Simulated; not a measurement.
# MoSi2N4/MoSi2N4 (MoSi2N4 type multilayer): the gap up the ladder of methods, part 2 of 2

Aim: the gap of MoSi2N4/MoSi2N4 (MoSi2N4 type multilayer) at several levels of theory on one structure, with the time that each takes.

Density functionals, hybrids and G0W0, plane waves, PAW. Known limits of the many-body steps: finite bands, screening cutoff and k mesh; no spin-orbit coupling in G0W0; screening cutoff under 40 eV in some runs.

So far. Step 3 (PBEsol+SOC on the 9×9×1 mesh): Over mesh and listed points the gap is 1.674 eV, from k = Γ to k = (0.333, 0.333, 0.000). The least direct gap found is 2.076 eV, at k = (0.333, 0.333, 0.000). PBEsol+SOC against PBEsol: 1.674 − 1.677 = −0.003 eV, with the same mesh, set of files (read in its fully relativistic form for the spin-orbit run) and cutoff, and both edges at the same k points.

### 5. G0W0@PBEsol, 9×9×1 mesh, 481 empty bands, screening to 65 eV, PAW set soft_1 files

G0W0 replaces the xc potential by a self-energy built once from the orbitals of the start. Levels are corrected in the window of bands that the input names, at points of the mesh.

This step: G0W0 on PBEsol, plane waves, PAW; PAW set soft_1.

input.yaml

```yaml
crystal:
  lattice:
    - [2.8792076796, 0.0, 0.0]
    - [-1.4396038398, 2.4934669933, 0.0]
    - [0.0, 0.0, 56.4]
  atoms:
    - { symbol: Mo, position: [0.0, 0.0, 0.4147479576] }
    - { symbol: "N", position: [0.3333333333, 0.6666666667, 0.4366006737] }
    - { symbol: "N", position: [0.3333333333, 0.6666666667, 0.3928771717] }
    - { symbol: Si, position: [0.3333333333, 0.6666666667, 0.4673375125] }
    - { symbol: Si, position: [0.3333333333, 0.6666666667, 0.362112099] }
    - { symbol: "N", position: [0.6666666667, 0.3333333333, 0.476213252] }
    - { symbol: "N", position: [0.6666666667, 0.3333333333, 0.353048852] }
    - { symbol: Mo, position: [0.0, 0.0, 0.5852520424] }
    - { symbol: "N", position: [0.6666666667, 0.3333333333, 0.6071228283] }
    - { symbol: "N", position: [0.6666666667, 0.3333333333, 0.5633993263] }
    - { symbol: Si, position: [0.6666666667, 0.3333333333, 0.637887901] }
    - { symbol: Si, position: [0.6666666667, 0.3333333333, 0.5326624875] }
    - { symbol: "N", position: [0.3333333333, 0.6666666667, 0.646951148] }
    - { symbol: "N", position: [0.3333333333, 0.6666666667, 0.523786748] }
  periodic: [true, true, false]
kpoints:
  mp_grid: { grid: [9, 9, 1] }
hamiltonian:
  xc: pbesol
  pseudopotentials: { kind: paw, paw: { folder: soft_1 }, xc_functional: pbe }
scf:
  occupations: { method: fixed }
  convergence: { dr2_threshold: 1.0e-10 }
gw:
  n_empty_bands: 481
  ecut_chi: 65.0
  qp_bands: [v4, c4]
  qp_kpoints: band_edges
  screening: { model: contour_deformation }
```

On the command line:

```bash
$ dft run input.yaml --threads 2 --pin off --max-ram 92160MiB --backend cuda --events-out ev --progress --plain --runs-dir out --devices 1 --max-vram 13GiB
```

Numbers of over 12 decimals in the logs are rounded to 6 here.

The log of the run:

```text
GPUs: using 1 of 1 available (devices: 1).
[...]
GPU FFT provider: cuFFT
GPU libraries: cuBLAS 13.8.2, cuFFT 12.4.0, cuSOLVER 12.3.4
Crystal: 14 atoms, lattice volume = 404.907 Å³
Basis set: ecut = 420 eV, 7917 PW (Γ)
Bands: 56, of which v1, the nominal top of the filled ones, is band 42 counted from 1 (41 counted from 0)
Symmetry: 12 space group operations
[...]
k-points: 12 of 81
[...]
0    46     -2.5550   -15.1881    -3.9081   -20.2096  0.7563    -1.4153    -1.4415  root
[...]
11    43     -3.6434   -17.2534    -3.2664   -21.5714  0.7613    -2.5742    -2.5918  root
    11    44     -3.6434   -17.2534    -3.2664   -21.5714  0.7613    -2.5742    -2.5918  root
    11    45     -1.2085   -15.9968    -5.1697   -22.2772  0.7349    -0.0542    -0.0978  root
    11    46     -1.2085   -15.9968    -5.1697   -22.2772  0.7349    -0.0542    -0.0978  root
[key lines of the parts left out:]
SCF converged after 16 iterations
Free energy (F): -15323.845399 eV
Fermi energy:    -5.320020 eV
```

Run time: 2 min. Hardware: 1 × NVIDIA H100 80GB HBM3 (shared by 6 runs) with 2 threads of AMD EPYC 7R13 (Zen 3), shared host; peak memory 2.6 GiB; 3.4 min of CPU time.

This step gave:

* bands summed: 523
* plane waves in the screening matrix: 429
* G0W0 gap over the corrected points: 2.466 eV
* k of the valence top: 0, 0, 0
* k of the conduction bottom: 0.3333, 0.3333, 0
* starting gap on the mesh: 1.677 eV
* Z at the valence top: 0.7656
* Z at the conduction bottom: 0.7613
* least direct G0W0 gap over the corrected points: 2.874 eV

Over 8 of 12 irreducible mesh points the G0W0 gap is 2.466 eV, from k = Γ to k = (0.333, 0.333, 0.000). The PBEsol gap of this run on the mesh is 1.677 eV. The two states that bound the G0W0 gap lie that far apart at the start, so the correction of the gap is 2.466 − 1.677 = +0.789 eV.

### 6. All levels together

Each gap is the least one over the points named; times are wall times on shared hosts, not benchmarks. A G0W0 time includes the run's own self-consistent start. Runs with listed points see these and the mesh alone, so an edge that moves elsewhere is missed. Rows marked * are further runs, not shown as steps, whose inputs differ from the G0W0 step on the same start in the columns given; solver thresholds can differ too.

```csv
level,mesh,"files, cutoff","bands summed, screening",points,gap (eV),valence top,conduction bottom,least direct gap (eV),time
PBEsol,9×9×1,"soft_1 PAW, 420 eV",-,mesh and path,1.677,Γ,"(0.333, 0.333, 0.000)",2.143,11 s
PBEsol+SOC,9×9×1,"soft_1 PAW, 420 eV",-,mesh and listed points,1.674,Γ,"(0.333, 0.333, 0.000)",2.076,14 s
HSE06,9×9×1,"soft_1 PAW, 420 eV",-,mesh and listed points,2.247,Γ,"(0.333, 0.333, 0.000)",2.632,81 s
G0W0@PBEsol*,9×9×1,"soft_1 PAW, 420 eV","240, 36 eV",8 of 12 irreducible mesh points,2.529,Γ,"(0.333, 0.333, 0.000)",2.906,51 s
G0W0@PBEsol,9×9×1,"soft_1 PAW, 420 eV","523, 65 eV",8 of 12 irreducible mesh points,2.466,Γ,"(0.333, 0.333, 0.000)",2.874,2 min
```

### 7. Results

- PBEsol, over mesh and path: 1.677 eV
- PBEsol+SOC, over mesh and listed points: 1.674 eV
- HSE06, over mesh and listed points: 2.247 eV
- G0W0@PBEsol (523 bands, 9×9×1), over 8 of 12 irreducible mesh points: 2.466 eV
- known limits: finite bands, screening cutoff and k mesh; no spin-orbit coupling in G0W0; screening cutoff under 40 eV in some runs

The rows run from 1.674 eV (PBEsol+SOC) to 2.529 eV (G0W0@PBEsol (240 bands, 9×9×1)). They differ in bands and screening cutoff of G0W0 and the points over which the gap was sought as well as in level, so only pairs that share these are like for like. PBEsol+SOC against PBEsol: 1.674 − 1.677 = −0.003 eV, with the same mesh, set of files (read in its fully relativistic form for the spin-orbit run) and cutoff, and both edges at the same k points. The spin-orbit run sees mesh and listed points alone, so its gap is an upper bound: the coupling can move an edge off these points, and the change over the zone, its sign included where it is small, is not known. HSE06 against PBEsol: 2.247 − 1.677 = +0.570 eV, with the same mesh, files and cutoff, and both edges at the same k points. G0W0@PBEsol (523 bands, 9×9×1) moves the gap of its own start on the mesh by 2.466 − 1.677 = +0.789 eV, between the same two levels. Both edges that PBEsol shows over mesh and path lie at k points where levels were corrected. Levels at other points were not corrected, so a lower G0W0 gap elsewhere in the zone is not ruled out. What spin-orbit coupling does to the G0W0 levels was not computed, so no sum with the G0W0 gap is formed. For G0W0@PBEsol: from 240 bands and 36 eV to 523 bands and 65 eV the gap moves by 2.466 − 2.529 = −0.063 eV; bands and screening cutoff rise together, so their parts are not told apart. Two runs can't test a law of convergence, so the limit is not known. The G0W0 runs are scalar-relativistic. No pair of G0W0 runs that differ in the mesh alone is shown (9×9×1 is a supercell whose nearest images lie 26 Å apart), so the error from the mesh is not known here. G0W0 is shown with one set of atomic data (soft_1 PAW), so the error from the files is not known here. A screening cutoff under 40 eV is crude: G0W0@PBEsol with 240 bands at 36 eV.

[Paths, hosts, dates, memory and timing lines, banners, echoed tables and standing remarks are left out of the program output.]

[Logs are printed without paths, hosts, clocks, repeated set-up lines and the standing remarks that a program may print on its own settings, such as how far it seeks lower states.]

[Runs of the session that timed out or met a known fault of the program may be left out.]

[Cells called generated may have been cut or substituted from an entry of the Crystallography Open Database or the Materials Project.]

[Hosts, paths, dates, database ids (printed as entryN), source tags and the programs' standing remarks are cut or masked in the printed files.]
